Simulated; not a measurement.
## Bands, cutoff and cost in G0W0 for GaSe (GaSe-type monolayer)

Wanted: a G0W0 gap for GaSe (GaSe-type monolayer) that is converged in bands and cutoff, or an estimate of the limit.

Calculated with an electronic-structure code; G0W0 on PBE, plane waves, PAW.

## 1. The starting structure

The cell holds 4 atoms: 2 Ga and 2 Se. Cell: a = 3.817 Å, b = 3.817 Å, c = 32.800 Å, α = 90.0°, β = 90.0°, γ = 120.0°. Vacuum lies along c.

The structure was relaxed with PBE. The runs that relaxed it are not among those shown. The default PAW set here is soft_1. Its files were made with PBE. The Coulomb interaction is cut off across the vacuum.

## 2. 178 empty bands, screening to 33 eV

G0W0 replaces the xc potential by the self-energy, built once from these orbitals. Only a window of levels is corrected, while the sums run over the empty bands that the input names.

input.yaml

```yaml
crystal:
  lattice:
    - [3.8169664597, 0.0, 0.0]
    - [-1.9084832298, 3.3055899195, 0.0]
    - [0.0, 0.0, 32.8]
  atoms:
    - { symbol: Ga, position: [0.3333333333, 0.6666666667, 0.537629852] }
    - { symbol: Ga, position: [0.3333333333, 0.6666666667, 0.462370148] }
    - { symbol: Se, position: [0.6666666667, 0.3333333333, 0.5733287858] }
    - { symbol: Se, position: [0.6666666667, 0.3333333333, 0.4266712142] }
  periodic: [true, true, false]
kpoints:
  mp_grid: { grid: [6, 6, 1] }
hamiltonian:
  xc: pbe
  pseudopotentials: { kind: paw, paw: { folder: "./paw" } }
scf:
  occupations: { method: fixed }
gw:
  n_empty_bands: 178
  ecut_chi: 33.0
  qp_bands: [v2, c2]
  qp_kpoints: band_edges
  screening: { model: contour_deformation }
```

The run is started by

```console
$ dft run input.yaml --threads 3 --pin off --max-ram 92160MiB --backend cuda --events-out ev --progress --plain --runs-dir out --devices 1 --max-vram 13GiB
```

Numbers of over 12 decimals in the logs are rounded to 6 here.

The program printed:

```text
GPUs: using 1 of 1 available (devices: 1).
Engine: dft, x86_64-unknown-linux-gnu
Pseudopotentials: kind: paw
Pseudopotential: Ga, paw, valence charge 13, recommended cutoff 420 eV (normal), <dir>
Pseudopotential: Se, paw, valence charge 16, recommended cutoff 420 eV (normal), <dir>
Functional definition: PBE
  parameter kappa = 0.804
  parameter beta = 0.066725
  exchange = pbe_x(kappa = kappa, mu = beta*pi^2/3)
  correlation = pbe_c(beta = beta)
device memory: the entry about to start is reckoned to put 3.9 GiB on a device that reports 61.8 GiB free (of which the cap on the GPU budget leaves the run 13.0 GiB)
GPU FFT provider: cuFFT
GPU libraries: cuBLAS 13.8.2, cuFFT 12.4.0, cuSOLVER 12.3.4
Crystal: 4 atoms, lattice volume = 413.848 Å³
Basis set: ecut = 420 eV, 8089 PW (Γ)
Bands: 35, of which v1, the nominal top of the filled ones, is band 29 counted from 1 (28 counted from 0)
Symmetry: 12 space group operations
Space group: P-6m2 (ITA 187), of the structure as read, at distance tolerance 7.5e-5 Å
k-points: 7 of 36 (time reversal used)
Non-local potential: Ga, projectors of the file, l = 0: 2, l = 1: 2, l = 2: 3, l = 3: 1
Non-local potential: Se, projectors of the file, l = 0: 2, l = 1: 2, l = 2: 3, l = 3: 1
PAW form: soft (Blöchl's): semilocal exchange-correlation on the pseudo side does not see the compensation charge
PAW one-centre angular grid: Ga, 590 points (default); XC on 64 Gauss nodes
PAW one-centre angular grid: Se, 590 points (default); XC on 64 Gauss nodes
Initial density: superposition of atomic densities (neutral atoms: chi_scale 0, normalization atom)
Initial wavefunctions: pseudopotential atomic-orbital guess
GPU buffer pool allocated for 164025 grid points (all kernels)
GPU transforms: local potential and band sums: pruned to the plane-wave sphere, on 25×25×225
Functional: x = pbe(κ = 0.804, μ = 0.219515), c = pbe(β = 0.066725)
iter 1 solved again at ethr=1.92e-3 eV; its pass at ethr=3.10e-3 eV (dr2=1.12e0 eV) is discarded
SCF iter   1: F=—  HF=-18506.810839 eV  |F-HF|=—  |Δ(HF+E_count)|=         —  Δρ=1.67e-2  dr2=1.12e0  ethr=1.92e-3  ⟨swp⟩=1.0  Hψ=1248  notcnv=0  defer=26
preconditioner: auto → Resta (q_TF=auto, 1.966 Å⁻¹)  ε∞=1.6  [insulator: Δε(μ)=1.902 eV  Ē_g=14.130 eV  n_scr=50 (ndim 8)  ℏωp=11.3 eV  f_vac=0.738  ε∞_Penn≈1.6  vacuum switching on, ρ_ref=1.4e-2 e/Å³]
SCF iter   2: F=—  HF=-18506.609763 eV  |F-HF|=—  |Δ(HF+E_count)|=   2.01e-1  Δρ=9.27e-3  dr2=2.81e-1  ethr=1.92e-3  ⟨swp⟩=3.9  Hψ=443  notcnv=0  defer=28
SCF iter   3: F=—  HF=-18506.604579 eV  |F-HF|=—  |Δ(HF+E_count)|=   5.18e-3  Δρ=3.98e-3  dr2=1.19e-1  ethr=4.84e-4  ⟨swp⟩=3.6  Hψ=465  notcnv=0  defer=28
SCF iter   4: F=—  HF=-18506.589797 eV  |F-HF|=—  |Δ(HF+E_count)|=   1.48e-2  Δρ=9.61e-4  dr2=5.89e-3  ethr=2.05e-4  ⟨swp⟩=3.1  Hψ=423  notcnv=0  defer=28
SCF iter   5: F=—  HF=-18506.589755 eV  |F-HF|=—  |Δ(HF+E_count)|=   4.24e-5  Δρ=3.14e-4  dr2=2.93e-4  ethr=1.02e-5  ⟨swp⟩=3.0  Hψ=421  notcnv=0  defer=28
SCF iter   6: F=—  HF=-18506.589772 eV  |F-HF|=—  |Δ(HF+E_count)|=   1.74e-5  Δρ=1.11e-4  dr2=2.81e-5  ethr=5.05e-7  ⟨swp⟩=2.9  Hψ=491  notcnv=0  defer=28
SCF iter   7: F=—  HF=-18506.589789 eV  |F-HF|=—  |Δ(HF+E_count)|=   1.68e-5  Δρ=3.84e-5  dr2=4.39e-6  ethr=4.85e-8  ⟨swp⟩=2.4  Hψ=414  notcnv=0  defer=27
SCF iter   8: F=—  HF=-18506.589796 eV  |F-HF|=—  |Δ(HF+E_count)|=   6.95e-6  Δρ=7.04e-6  dr2=2.04e-7  ethr=7.56e-9  ⟨swp⟩=3.7  Hψ=514  notcnv=0  defer=28
SCF iter   9: F=-18506.589796 eV  HF=-18506.589796 eV  |F-HF|=3.15e-9  |Δ(HF+E_count)|=   3.32e-7  Δρ=1.46e-6  dr2=1.38e-8  ethr=1.72e-10  ⟨swp⟩=16.0  Hψ=1294  notcnv=0
SCF 1 converged in 9 iterations: F = -18506.589796 eV  dr2 = 1.38e-8
  greatest PAW one-centre occupation: 1.000 electrons in one spin orbital (limit 2), on the Se atom at site 3 (counted from 0), in its partial waves of l = 2
device memory: the entry about to start is reckoned to put 5.2 GiB (of the 5.3 GiB reckoned in all, the device holds 0.1 GiB already) on a device that reports 60.3 GiB free (of which the cap on the GPU budget leaves the run 13.0 GiB)
NSCF: frozen V_eff on 7 k-points
the band table was solved once the SCF had ended and its energy, with any forces and stress, was formed, with the checks that follow a solve (1291 applications of the Hamiltonian). They found nothing against the state; the energy, forces and stress were not computed again (output.eigenvalues in the input reference)
device memory: the entry about to start is reckoned to put 5.1 GiB on a device that reports 57.3 GiB free (of which the cap on the GPU budget leaves the run 13.0 GiB)
NSCF: frozen V_eff on 7 k-points
G₀W₀ screening: q 1/7
[... further progress lines ...]
SCF converged after 9 iterations
Free energy (F): -18506.589796 eV
Harris-Foulkes:  -18506.589796 eV  (|F-HF|=3.15e-9)
Internal energy: -18506.589796 eV  (E = F + TS)
E sigma→0 (E₀):  -18506.589796 eV
Fermi energy:    -5.813301 eV
--- Per-component energies (eV) ---
  E_band       = -1647.333775
  E_kinetic    = 442.768283
  E_local      = -150477.117973  (includes V_loc(G=0)·N_el)
  E_nonlocal   = -895.890219
  E_hartree    = 75380.708857
  E_xc         = -295.872603
  E_vxc        = -291.219450  (∫ρ·V_xc dr)
  E_paw        = -8241.463972  (= ΣΔE_a)
  E_vpaw       = -1187.288356  (= ΣTr[D̂ρ^β])
  E_aug_tail   = -0.001176  (compensation charges beyond the density's cutoff)
  E_ewald      = 65580.279007
  E_smearing   = -0.000000  (= −TS)
  E_closure    = -0.000000  (closes the sum)
  Σ components = -18506.589796   (vs F -18506.589796, Δ=0.00e0)
--- Band table (eV; the first three rows and the last of 7) ---
  k-point 0: bands = [... 25 lower, -6.4420, -6.3190, -6.3190, -5.8983, -4.0012, -2.9970, -1.1445 (-1.1445°), -1.1445 (-1.1445°), ... 2 higher]
  k-point 1: bands = [... 25 lower, -7.5879, -6.8339, -6.6657, -5.8133, -2.9318, -2.5360, -1.2471 (-1.2471°), -0.7465 (-0.7465°), ... 2 higher]
  k-point 2: bands = [... 25 lower, -7.7433, -7.4499, -7.2268, -6.3513, -3.3530, -3.2092, -0.9993, -0.9059, ... 2 higher]
  k-point 6: bands = [... 25 lower, -9.1641, -7.8635, -7.3160, -7.1789, -3.1701, -2.5650, -1.1541, -0.2669, ... 2 higher]
  ° read free of the cell's end (the report's vacuum.weakly_bound_levels)
--- G₀W₀: contour deformation, 6 samples at zero and on the imaginary axis and 2 off it, 36 q-points, 178 empty bands' worth ---
  eigenvalues of the whole cell's RPA ε∞ on this k-mesh (on a slab, of 1 + 4πα/V) = 1.2002, 2.8746, 2.8746; static W/v taken at q = 0 is 0.531438
  bands read: the sum over 207 bands ends inside a degenerate multiplet in 1 slot, whose members it reads at an even weight; the widest, k=0: bands 207 to 208 (counted from 1) at 1/2 each
  gw.qp_kpoints: band_edges: 7 of 7 stored k-points solved, in 1 pass; an edge of the gap read off the rows below is read off those points alone
    ik  band        ε_KS         Σx   Σc(E_QP)       V_xc       Z   E_QP_lin       E_QP  E_QP is
     0    28     -6.3190   -18.1761     2.0239   -15.8879  0.7547    -6.5847    -6.5832  root
     0    29     -5.8983   -15.6251     1.6483   -13.5841  0.7584    -6.2942    -6.2909  root
     0    30     -4.0012   -10.2030    -2.7327   -13.9332  0.7820    -2.9833    -3.0037  root
     0    31     -2.9970    -8.7984    -3.2238   -13.0009  0.7797    -1.9980    -2.0182  root
     1    28     -6.6657   -17.9255     2.1041   -15.5146  0.7509    -6.9747    -6.9725  root
     1    29     -5.8133   -15.9913     1.7002   -13.9332  0.7588    -6.1740    -6.1713  root
     1    30     -2.9318   -10.7245    -2.9406   -14.7983  0.7698    -1.7657    -1.7985  root
     1    31     -2.5360    -7.6056    -3.3290   -11.7746  0.7739    -1.6788    -1.6960  root
     2    28     -7.2268   -17.6632     2.2755   -15.0218  0.7436    -7.5962    -7.5928  root
     2    29     -6.3513   -16.0156     1.8030   -13.8454  0.7531    -6.7215    -6.7185  root
     2    30     -3.3530    -7.4536    -3.0528   -11.1500  0.7794    -2.7008    -2.7095  root
     2    31     -3.2092    -9.8735    -2.9820   -13.9159  0.7717    -2.1217    -2.1487  root
     3    28     -7.4642   -17.5790     2.3523   -14.8401  0.7404    -7.8547    -7.8507  root
     3    29     -7.0643   -15.4794     1.9490   -13.0758  0.7449    -7.5244    -7.5189  root
     3    30     -3.6376    -9.7318    -2.8523   -13.5958  0.7753    -2.6034    -2.6260  root
     3    31     -3.4712    -7.8632    -3.0050   -11.4816  0.7781    -2.8500    -2.8578  root
     4    28     -7.5361   -17.2268     2.2822   -14.5440  0.7389    -7.9412    -7.9367  root
     4    29     -6.0378   -16.2551     1.7819   -14.1304  0.7562    -6.3830    -6.3805  root
     4    30     -2.4233   -11.1081    -3.1396   -15.4949  0.7590    -1.1296    -1.1760  root
     4    31     -2.3867    -7.8469    -3.1891   -11.7566  0.7694    -1.6531    -1.6662  root
     5    28     -7.3677   -16.9977     2.5487   -14.0063  0.7250    -7.8175    -7.8104  root
     5    29     -6.8169   -15.8390     1.9243   -13.5079  0.7485    -7.2279    -7.2238  root
     5    30     -2.8388    -7.8645    -3.0605   -11.5299  0.7717    -2.2257    -2.2339  root
     5    31     -2.8006   -10.2831    -3.0216   -14.4464  0.7667    -1.6246    -1.6590  root
     6    28     -7.3160   -15.4483     1.9603   -13.0652  0.7483    -7.7433    -7.7388  root
     6    29     -7.1789   -17.1342     2.5220   -14.1855  0.7286    -7.6115    -7.6055  root
     6    30     -3.1701    -6.9442    -3.0445   -10.4929  0.7765    -2.6606    -2.6659  root
     6    31     -2.5650   -10.1489    -3.1414   -14.4541  0.7650    -1.3638    -1.4012  root
```

It took 26 s on 1 × NVIDIA H100 80GB HBM3 (shared by 6 runs) with 3 threads of AMD EPYC 7R13 (Zen 3), shared host; peak memory 1.4 GiB.

Numbers from this step:

```
bands summed                                 : 207
plane waves in the screening matrix          : 169
q-points in the mesh                         : 36
G0W0 gap on the mesh                         : 3.168 eV
k of the valence top                         : 0, 0.1667, 0
k of the conduction bottom                   : 0, 0, 0
starting gap on the mesh                     : 1.812 eV
Z at the valence top                         : 0.7588
Z at the conduction bottom                   : 0.7820
least direct G0W0 gap on the computed points : 3.287 eV
```

The gap on the mesh goes from 1.81 eV to 3.17 eV, a correction of +1.36 eV. Between the two edge states, bare exchange in place of the xc potential would open the gap by 5.79 eV, and correlation takes back 4.43 eV.

## 3. 503 empty bands, screening to 66 eV

Bands and screening cutoff are moved together, since each hides the error of the other.

Edit input.yaml of step 2 so:

```diff
@@ -19,4 +19,4 @@
 gw:
-  n_empty_bands: 178
-  ecut_chi: 33.0
+  n_empty_bands: 503
+  ecut_chi: 66.0
   qp_bands: [v2, c2]
```

The program printed:

```text
GPUs: using 1 of 1 available (devices: 1).
[...]
GPU FFT provider: cuFFT
GPU libraries: cuBLAS 13.8.2, cuFFT 12.4.0, cuSOLVER 12.3.4
Crystal: 4 atoms, lattice volume = 413.848 Å³
Basis set: ecut = 420 eV, 8089 PW (Γ)
Bands: 35, of which v1, the nominal top of the filled ones, is band 29 counted from 1 (28 counted from 0)
Symmetry: 12 space group operations
[...]
k-points: 7 of 36 (time reversal used)
[...]
GPU buffer pool allocated for 164025 grid points (all kernels)
[...]
SCF iter   9: F=-18506.589796 eV  HF=-18506.589796 eV  |F-HF|=3.15e-9  |Δ(HF+E_count)|=   3.32e-7  Δρ=1.46e-6  dr2=1.38e-8  ethr=1.72e-10  ⟨swp⟩=16.0  Hψ=1294  notcnv=0
SCF 1 converged in 9 iterations: F = -18506.589796 eV  dr2 = 1.38e-8
[...]
NSCF: frozen V_eff on 7 k-points
[...]
G₀W₀ screening: q 1/7
[... further progress lines ...]
SCF converged after 9 iterations
Free energy (F): -18506.589796 eV
[...]
Internal energy: -18506.589796 eV  (E = F + TS)
E sigma→0 (E₀):  -18506.589796 eV
Fermi energy:    -5.813301 eV
[...]
--- Band table (eV; the first three rows and the last of 7) ---
  k-point 0: bands = [... 25 lower, -6.4420, -6.3190, -6.3190, -5.8983, -4.0012, -2.9970, -1.1445 (-1.1445°), -1.1445 (-1.1445°), ... 2 higher]
  k-point 1: bands = [... 25 lower, -7.5879, -6.8339, -6.6657, -5.8133, -2.9318, -2.5360, -1.2471 (-1.2471°), -0.7465 (-0.7465°), ... 2 higher]
  k-point 2: bands = [... 25 lower, -7.7433, -7.4499, -7.2268, -6.3513, -3.3530, -3.2092, -0.9993, -0.9059, ... 2 higher]
  k-point 6: bands = [... 25 lower, -9.1641, -7.8635, -7.3160, -7.1789, -3.1701, -2.5650, -1.1541, -0.2669, ... 2 higher]
  ° read free of the cell's end (the report's vacuum.weakly_bound_levels)
[...]
0    28     -6.3190   -18.1761     1.6869   -15.8879  0.7491    -6.9283    -6.9202  root
     0    29     -5.8983   -15.6251     1.3591   -13.5841  0.7532    -6.5907    -6.5802  root
     0    30     -4.0012   -10.2030    -3.0053   -13.9332  0.7772    -3.2669    -3.2763  root
     0    31     -2.9970    -8.7984    -3.5105   -13.0009  0.7764    -2.2936    -2.3049  root
     1    28     -6.6657   -17.9255     1.7785   -15.5146  0.7457    -7.3078    -7.2981  root
     1    29     -5.8133   -15.9913     1.3806   -13.9332  0.7537    -6.5009    -6.4908  root
     1    30     -2.9318   -10.7245    -3.2644   -14.7983  0.7648    -2.1078    -2.1224  root
     1    31     -2.5360    -7.6056    -3.5850   -11.7746  0.7717    -1.9447    -1.9520  root
[...]
6    28     -7.3160   -15.4483     1.6424   -13.0652  0.7452    -8.0713    -8.0567  root
     6    29     -7.1789   -17.1342     2.2363   -14.1855  0.7237    -7.9086    -7.8913  root
     6    30     -3.1701    -6.9442    -3.2029   -10.4929  0.7759    -2.8220    -2.8243  root
     6    31     -2.5650   -10.1489    -3.4790   -14.4541  0.7613    -1.7226    -1.7389  root
```

Wall time 38 s (1 × NVIDIA H100 80GB HBM3 (shared by 6 runs) with 3 threads); peak memory 2.1 GiB; 37 s of CPU time.

Numbers from this step:

| Quantity | Value |
| --- | --- |
| bands summed | 532 |
| plane waves in the screening matrix | 541 |
| q-points in the mesh | 36 |
| G0W0 gap on the mesh | 3.215 eV |
| k of the valence top | 0, 0.1667, 0 |
| k of the conduction bottom | 0, 0, 0 |
| starting gap on the mesh | 1.812 eV |
| Z at the valence top | 0.7537 |
| Z at the conduction bottom | 0.7772 |
| least direct G0W0 gap on the computed points | 3.304 eV |

Against the run with 6×6×1 mesh, 178 empty bands, screening to 33 eV, the gap moves by +0.05 eV.

## 4. 1084 empty bands, screening to 110 eV

Edit input.yaml of step 3 so:

```diff
@@ -18,5 +18,6 @@
   occupations: { method: fixed }
+  convergence: { dr2_threshold: 1.0e-10 }
 gw:
-  n_empty_bands: 503
-  ecut_chi: 66.0
+  n_empty_bands: 1084
+  ecut_chi: 110.0
   qp_bands: [v2, c2]
```

The program printed:

```text
GPUs: using 1 of 1 available (devices: 1).
[...]
GPU FFT provider: cuFFT
GPU libraries: cuBLAS 13.8.2, cuFFT 12.4.0, cuSOLVER 12.3.4
Crystal: 4 atoms, lattice volume = 413.848 Å³
Basis set: ecut = 420 eV, 8089 PW (Γ)
Bands: 35, of which v1, the nominal top of the filled ones, is band 29 counted from 1 (28 counted from 0)
Symmetry: 12 space group operations
[...]
k-points: 7 of 36 (time reversal used)
[...]
1    31     -2.5359    -7.6056    -3.7269   -11.7745  0.7716    -2.0901    -2.0939  root
[...]
6    28     -7.3161   -15.4483     1.4676   -13.0652  0.7448    -8.2553    -8.2315  root
     6    29     -7.1789   -17.1342     2.0432   -14.1855  0.7218    -8.1142    -8.0844  root
     6    30     -3.1700    -6.9443    -3.2955   -10.4928  0.7756    -2.9157    -2.9169  root
     6    31     -2.5649   -10.1489    -3.6965   -14.4541  0.7603    -1.9481    -1.9563  root
[key lines of the parts left out:]
SCF converged after 11 iterations
Free energy (F): -18506.589797 eV
Fermi energy:    -5.813291 eV
```

Elapsed: 60 s, on 1 × NVIDIA H100 80GB HBM3 (shared by 6 runs) with 3 threads; peak memory 3.8 GiB.

Numbers from this step:

* bands summed: 1113
* plane waves in the screening matrix: 1107
* G0W0 gap on the mesh: 3.203 eV
* k of the valence top: 0, 0.1667, 0
* k of the conduction bottom: 0, 0, 0
* starting gap on the mesh: 1.812 eV
* least direct G0W0 gap on the computed points: 3.281 eV

Against the run with 6×6×1 mesh, 503 empty bands, screening to 66 eV, the gap moves by −0.011 eV.

## 5. 1991 empty bands, screening to 165 eV

Edit input.yaml of step 4 so:

```diff
@@ -18,6 +18,5 @@
   occupations: { method: fixed }
-  convergence: { dr2_threshold: 1.0e-10 }
 gw:
-  n_empty_bands: 1084
-  ecut_chi: 110.0
+  n_empty_bands: 1991
+  ecut_chi: 165.0
   qp_bands: [v2, c2]
```

The program printed:

```text
GPUs: using 1 of 1 available (devices: 1).
[...]
GPU FFT provider: cuFFT
GPU libraries: cuBLAS 13.8.2, cuFFT 12.4.0, cuSOLVER 12.3.4
Crystal: 4 atoms, lattice volume = 413.848 Å³
Basis set: ecut = 420 eV, 8089 PW (Γ)
Bands: 35, of which v1, the nominal top of the filled ones, is band 29 counted from 1 (28 counted from 0)
Symmetry: 12 space group operations
[...]
k-points: 7 of 36 (time reversal used)
[...]
1    31     -2.5360    -7.6056    -3.8059   -11.7746  0.7715    -2.1702    -2.1729  root
[...]
6    28     -7.3160   -15.4483     1.3758   -13.0652  0.7446    -8.3527    -8.3233  root
     6    29     -7.1789   -17.1342     1.9358   -14.1855  0.7214    -8.2298    -8.1918  root
     6    30     -3.1701    -6.9442    -3.3478   -10.4929  0.7755    -2.9684    -2.9692  root
     6    31     -2.5650   -10.1489    -3.8156   -14.4541  0.7600    -2.0702    -2.0754  root
[key lines of the parts left out:]
SCF converged after 9 iterations
Free energy (F): -18506.589796 eV
Fermi energy:    -5.813301 eV
```

Run time: 3 min. Hardware: 1 × NVIDIA H100 80GB HBM3 (shared by 6 runs) with 3 threads; peak memory 7.8 GiB.

Numbers from this step:

```
bands summed                                 : 2020
plane waves in the screening matrix          : 1905
G0W0 gap on the mesh                         : 3.181 eV
k of the valence top                         : 0, 0.1667, 0
k of the conduction bottom                   : 0, 0, 0
starting gap on the mesh                     : 1.812 eV
least direct G0W0 gap on the computed points : 3.254 eV
```

Against the run with 6×6×1 mesh, 1084 empty bands, screening to 110 eV, the gap moves by −0.02 eV.

(Continued in part 2 of 2.)

[Paths, hosts, dates, memory and timing lines, banners, echoed tables and standing remarks are left out of the program output.]

[Logs are printed without paths, hosts, clocks, repeated set-up lines and the standing remarks that a program may print on its own settings, such as how far it seeks lower states.]

[Runs of the session that timed out or met a known fault of the program may be left out.]

[Cells called generated may have been cut or substituted from an entry of the Crystallography Open Database or the Materials Project.]

[Hosts, paths, dates, database ids (printed as entryN), source tags and the programs' standing remarks are cut or masked in the printed files.]
